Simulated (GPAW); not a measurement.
## Work function of 2H-VS2 monolayer at several levels

Aim: the work function of both faces of 2H-VS2 monolayer, and its spread over functionals and bases.

Method: GPAW, PAW setups; layer in a repeated cell with vacuum, relaxation of atoms and in-plane cell, in the first sound run; inputs show where later runs differ, in GPAW 26.7.0.

Most raw output is cut from this account.

### 1. The starting structure

The cell holds 3 atoms: 2 S and 1 V. Its edges and angles: a = 3.170 Å, b = 3.170 Å, c = 21.248 Å, α = 90.0°, β = 90.0°, γ = 120.0°. Vacuum lies along c.

### 2. Relaxing the atoms

Forces are removed first; all later runs use this geometry.

run.py

```python
import json
import numpy as np
from ase import Atoms
from ase.filters import FrechetCellFilter
from ase.optimize import BFGS
from gpaw import GPAW, PW

slab = Atoms(
    ['S', 'V', 'S'],
    positions=[
        [-0.00000, 1.83020, 9.00000],
        [0.00000, 0.00000, 10.62425],
        [-0.00000, 1.83020, 12.24849]],
    cell=[[3.17, 0.0, 0.0], [-1.585, 2.7453, 0.0], [0.0, 0.0, 21.2485]],
    pbc=[True, True, True],
    magmoms=[0.0, 1.0, 0.0])

slab.calc = GPAW(mode=PW(600), xc='PBE', kpts={'size': (12, 12, 1), 'gamma': True},
                 occupations={'name': 'fermi-dirac', 'width': 0.05}, nbands='160%',
                 convergence={'density': 1e-05}, maxiter=200,
                 symmetry={'tolerance': 1e-3}, txt='slab.txt')
result = {}
# The in-plane cell is free; stress needs a cell that repeats along all three vectors
path = []
opt = BFGS(FrechetCellFilter(slab, mask=[1, 1, 0, 0, 0, 1]), maxstep=0.2)
opt.attach(lambda: path.append((slab.get_potential_energy(), slab.positions.tolist(), slab.get_forces().tolist())))
result['relaxed'] = bool(opt.run(fmax=0.02, steps=45))
result['path'] = path
result['cell'] = slab.cell.tolist()
print('in-plane lattice', slab.cell.cellpar().round(4)[[0, 1, 5]])
energy = slab.get_potential_energy()
fermi = slab.calc.get_fermi_level()
v = slab.calc.get_electrostatic_potential().mean((0, 1)) - fermi
n = slab.calc.get_pseudo_density().mean((0, 1))
L = slab.cell[2, 2]
z = np.arange(len(v)) * L / len(v)
low, high = slab.positions[:, 2].min(), slab.positions[:, 2].max()
below, above = np.interp([low - 6.8, high + 6.8], z, v)
slopes = [np.interp(x, z, np.gradient(v, z)) for x in (low - 6.8, high + 6.8)]
eps = np.array([[slab.calc.get_eigenvalues(k, s) for k in range(len(slab.calc.get_ibz_k_points()))]
                for s in range(slab.calc.get_number_of_spins())]) - fermi
top, bottom = eps[eps < 0].max(), eps[eps > 0].min()
dipole = slab.get_dipole_moment()[2]
print(f'energy {energy:.4f} eV, Fermi level {fermi:.4f} eV, dipole {dipole:.5f} e A')
print(f'potential 6.8 A off the faces, from the Fermi level: lower {below:.4f} eV, upper {above:.4f} eV')
print(f'slope of the potential there: lower {slopes[0]:.5f}, upper {slopes[1]:.5f} eV/A')
print(f'nearest levels on the mesh: {top:.4f} and {bottom:.4f} eV')
print('magnetic moment', round(slab.get_magnetic_moment(), 3))
result.update(energy=energy, fermi=fermi, dipole=dipole, below=below, above=above, slopes=slopes, edges=[top, bottom],
              z=z.tolist(), v=v.tolist(), n=n.tolist(), positions=slab.positions.tolist(),
              forces=slab.get_forces(apply_constraint=False).tolist(), moments=slab.get_magnetic_moments().tolist())
json.dump(result, open('result.json', 'w'))
```

Run with:

```bash
OMP_NUM_THREADS=1 OPENBLAS_NUM_THREADS=1 python run.py
```

The job ended after 5.7 min (1 thread of AMD EPYC 9R14 (Zen 4), shared host; peak memory 0.54 GiB).

Numbers from this step:

```yaml
dipole_along_the_normal: -5.88e-5 e·Å
levels_nearest_the_fermi_level_on_the_mesh: -0.03304, 0.01452 eV from the Fermi level
site_moments: -0.03551, 0.8677, -0.03551 μB
sum_of_the_site_moments: 0.7966 μB
```

The electrostatic potential energy of an electron (without an applied field's), less the Fermi level, planar mean by z:

```
z (Å)  electrostatic potential energy of an electron (without an applied field's), less the Fermi level, planar mean (eV)
  0.0                                                                                                                5.95
  0.5                                                                                                                5.95
  1.0                                                                                                                5.95
  1.5                                                                                                                5.95
  2.0                                                                                                                5.95
  2.5                                                                                                                5.95
  3.0                                                                                                                5.95
  3.5                                                                                                                5.95
  4.0                                                                                                                5.95
  4.5                                                                                                                5.95
  5.0                                                                                                                5.95
  5.5                                                                                                                5.95
  6.0                                                                                                                5.95
  6.5                                                                                                                5.93
  7.0                                                                                                                5.88
  7.5                                                                                                                5.65
  8.0                                                                                                                4.49
  8.5                                                                                                              -0.893
  9.0                                                                                                               -16.5
  9.5                                                                                                               -9.87
 10.0                                                                                                               -5.64
 10.5                                                                                                               -13.9
 11.0                                                                                                               -9.61
 11.5                                                                                                               -5.33
 12.0                                                                                                               -17.1
 12.5                                                                                                               -7.69
 13.0                                                                                                                2.76
 13.5                                                                                                                5.29
 14.0                                                                                                                5.81
 14.5                                                                                                                5.92
 15.0                                                                                                                5.94
 15.5                                                                                                                5.95
 16.0                                                                                                                5.95
 16.5                                                                                                                5.95
 17.0                                                                                                                5.95
 17.5                                                                                                                5.95
 18.0                                                                                                                5.95
 18.5                                                                                                                5.95
 19.0                                                                                                                5.95
 19.5                                                                                                                5.95
 20.0                                                                                                                5.95
 20.5                                                                                                                5.95
 21.0                                                                                                                5.95
```

Pseudo valence density, planar mean against z:

```
z (Å)  pseudo valence density, planar mean (e/Å³)
  6.0                                      1.6e-4
  6.5                                      7.3e-4
  7.0                                     0.00344
  7.5                                      0.0168
  8.0                                      0.0807
  8.5                                       0.292
  9.0                                       0.391
  9.5                                       0.491
 10.0                                       0.493
 10.5                                        1.54
 11.0                                       0.881
 11.5                                       0.461
 12.0                                       0.430
 12.5                                       0.393
 13.0                                       0.166
 13.5                                      0.0378
 14.0                                     0.00763
 14.5                                     0.00157
 15.0                                      3.3e-4
 15.5                                      7.2e-5
```

Site moment by atom:

```
atom  site moment (μB)
  S1            -0.036
  V2             0.868
  S3            -0.036
```

The relaxation lowered the energy of the cell by 0.232 eV (energies extrapolated to zero smearing; the optimiser's log prints free energies). The largest force left on a free atom is 0.0081 eV/Å.

### 3. The slab's potential

The work function is the vacuum plateau of the electrostatic potential less the Fermi level; a dipole layer lets the two faces have plateaus of their own.

This step: GPAW, PAW setups; slab in vacuum (GPAW 26.7.0).

The cell differs from the one that the last finished run ended in (c 21.248 → 20.990 Å).

Edit run.py of step 2 so:

```diff
@@ -3,4 +3,2 @@
 from ase import Atoms
-from ase.filters import FrechetCellFilter
-from ase.optimize import BFGS
 from gpaw import GPAW, PW
@@ -10,22 +8,15 @@
     positions=[
-        [-0.00000, 1.83020, 9.00000],
-        [0.00000, 0.00000, 10.62425],
-        [-0.00000, 1.83020, 12.24849]],
-    cell=[[3.17, 0.0, 0.0], [-1.585, 2.7453, 0.0], [0.0, 0.0, 21.2485]],
-    pbc=[True, True, True],
+        [-0.00000, 1.83924, 9.00000],
+        [-0.00000, 0.00000, 10.49481],
+        [-0.00000, 1.83924, 11.98960]],
+    cell=[[3.18565, -0.0, 0.0], [-1.59282, 2.75885, 0.0], [0.0, 0.0, 20.9896]],
+    pbc=[True, True, False],
     magmoms=[0.0, 1.0, 0.0])
 
-slab.calc = GPAW(mode=PW(600), xc='PBE', kpts={'size': (12, 12, 1), 'gamma': True},
+slab.calc = GPAW(mode=PW(400), xc='PBE', kpts={'size': (12, 12, 1), 'gamma': True},
                  occupations={'name': 'fermi-dirac', 'width': 0.05}, nbands='160%',
                  convergence={'density': 1e-05}, maxiter=200,
+                 poissonsolver={'dipolelayer': 'xy'},
                  symmetry={'tolerance': 1e-3}, txt='slab.txt')
 result = {}
-# The in-plane cell is free; stress needs a cell that repeats along all three vectors
-path = []
-opt = BFGS(FrechetCellFilter(slab, mask=[1, 1, 0, 0, 0, 1]), maxstep=0.2)
-opt.attach(lambda: path.append((slab.get_potential_energy(), slab.positions.tolist(), slab.get_forces().tolist())))
-result['relaxed'] = bool(opt.run(fmax=0.02, steps=45))
-result['path'] = path
-result['cell'] = slab.cell.tolist()
-print('in-plane lattice', slab.cell.cellpar().round(4)[[0, 1, 5]])
 energy = slab.get_potential_energy()
```

Run time: 29 s. Hardware: 1 thread; peak memory 0.24 GiB.

This step gave:

```
dipole along the normal                    : 7.51e-5 e·Å
levels nearest the Fermi level on the mesh : -0.03151, 0.01609 eV from the Fermi level
upper work function                        : 5.950 eV
lower work function                        : 5.951 eV
site moments                               : -0.03536, 0.8659, -0.03536 μB
sum of the site moments                    : 0.7952 μB
```

Electrostatic potential energy of an electron (without an applied field's), less the Fermi level, planar mean against z:

```
z (Å)  electrostatic potential energy of an electron (without an applied field's), less the Fermi level, planar mean (eV)
    0                                                                                                                5.95
    1                                                                                                                5.95
    2                                                                                                                5.95
    3                                                                                                                5.95
    4                                                                                                                5.95
    5                                                                                                                5.95
    6                                                                                                                5.95
    7                                                                                                                5.86
    8                                                                                                                3.73
    9                                                                                                               -18.4
   10                                                                                                               -7.42
   11                                                                                                               -7.24
   12                                                                                                               -18.4
   13                                                                                                                3.80
   14                                                                                                                5.86
   15                                                                                                                5.95
   16                                                                                                                5.95
   17                                                                                                                5.95
   18                                                                                                                5.95
   19                                                                                                                5.95
   20                                                                                                                5.95
```

The pseudo valence density, planar mean by z:

z (Å), pseudo valence density, planar mean (e/Å³) and a bar:
```
      5.5       0.00 
      6.0       0.00 
      6.5       0.00 
      7.0       0.01 
      7.5       0.03 
      8.0       0.12 ##
      8.5       0.35 ######
      9.0       0.39 #######
      9.5       0.48 ########
     10.0       0.66 ############
     10.5       1.70 ##############################
     11.0       0.64 ###########
     11.5       0.48 ########
     12.0       0.39 #######
     12.5       0.35 ######
     13.0       0.12 ##
     13.5       0.02 
     14.0       0.01 
     14.5       0.00 
     15.0       0.00 
     15.5       0.00
```

The potential is flat to 9.0e-6 eV/Å where it is read, so the vacuum is wide enough.

[end of part 1 of 3]

[Logs are printed without paths, hosts, clocks, repeated set-up lines and the standing remarks that a program may print on its own settings, such as how far it seeks lower states.]

[Hosts, paths, dates, database ids (printed as entryN), source tags and the programs' standing remarks are cut or masked in the printed files.]
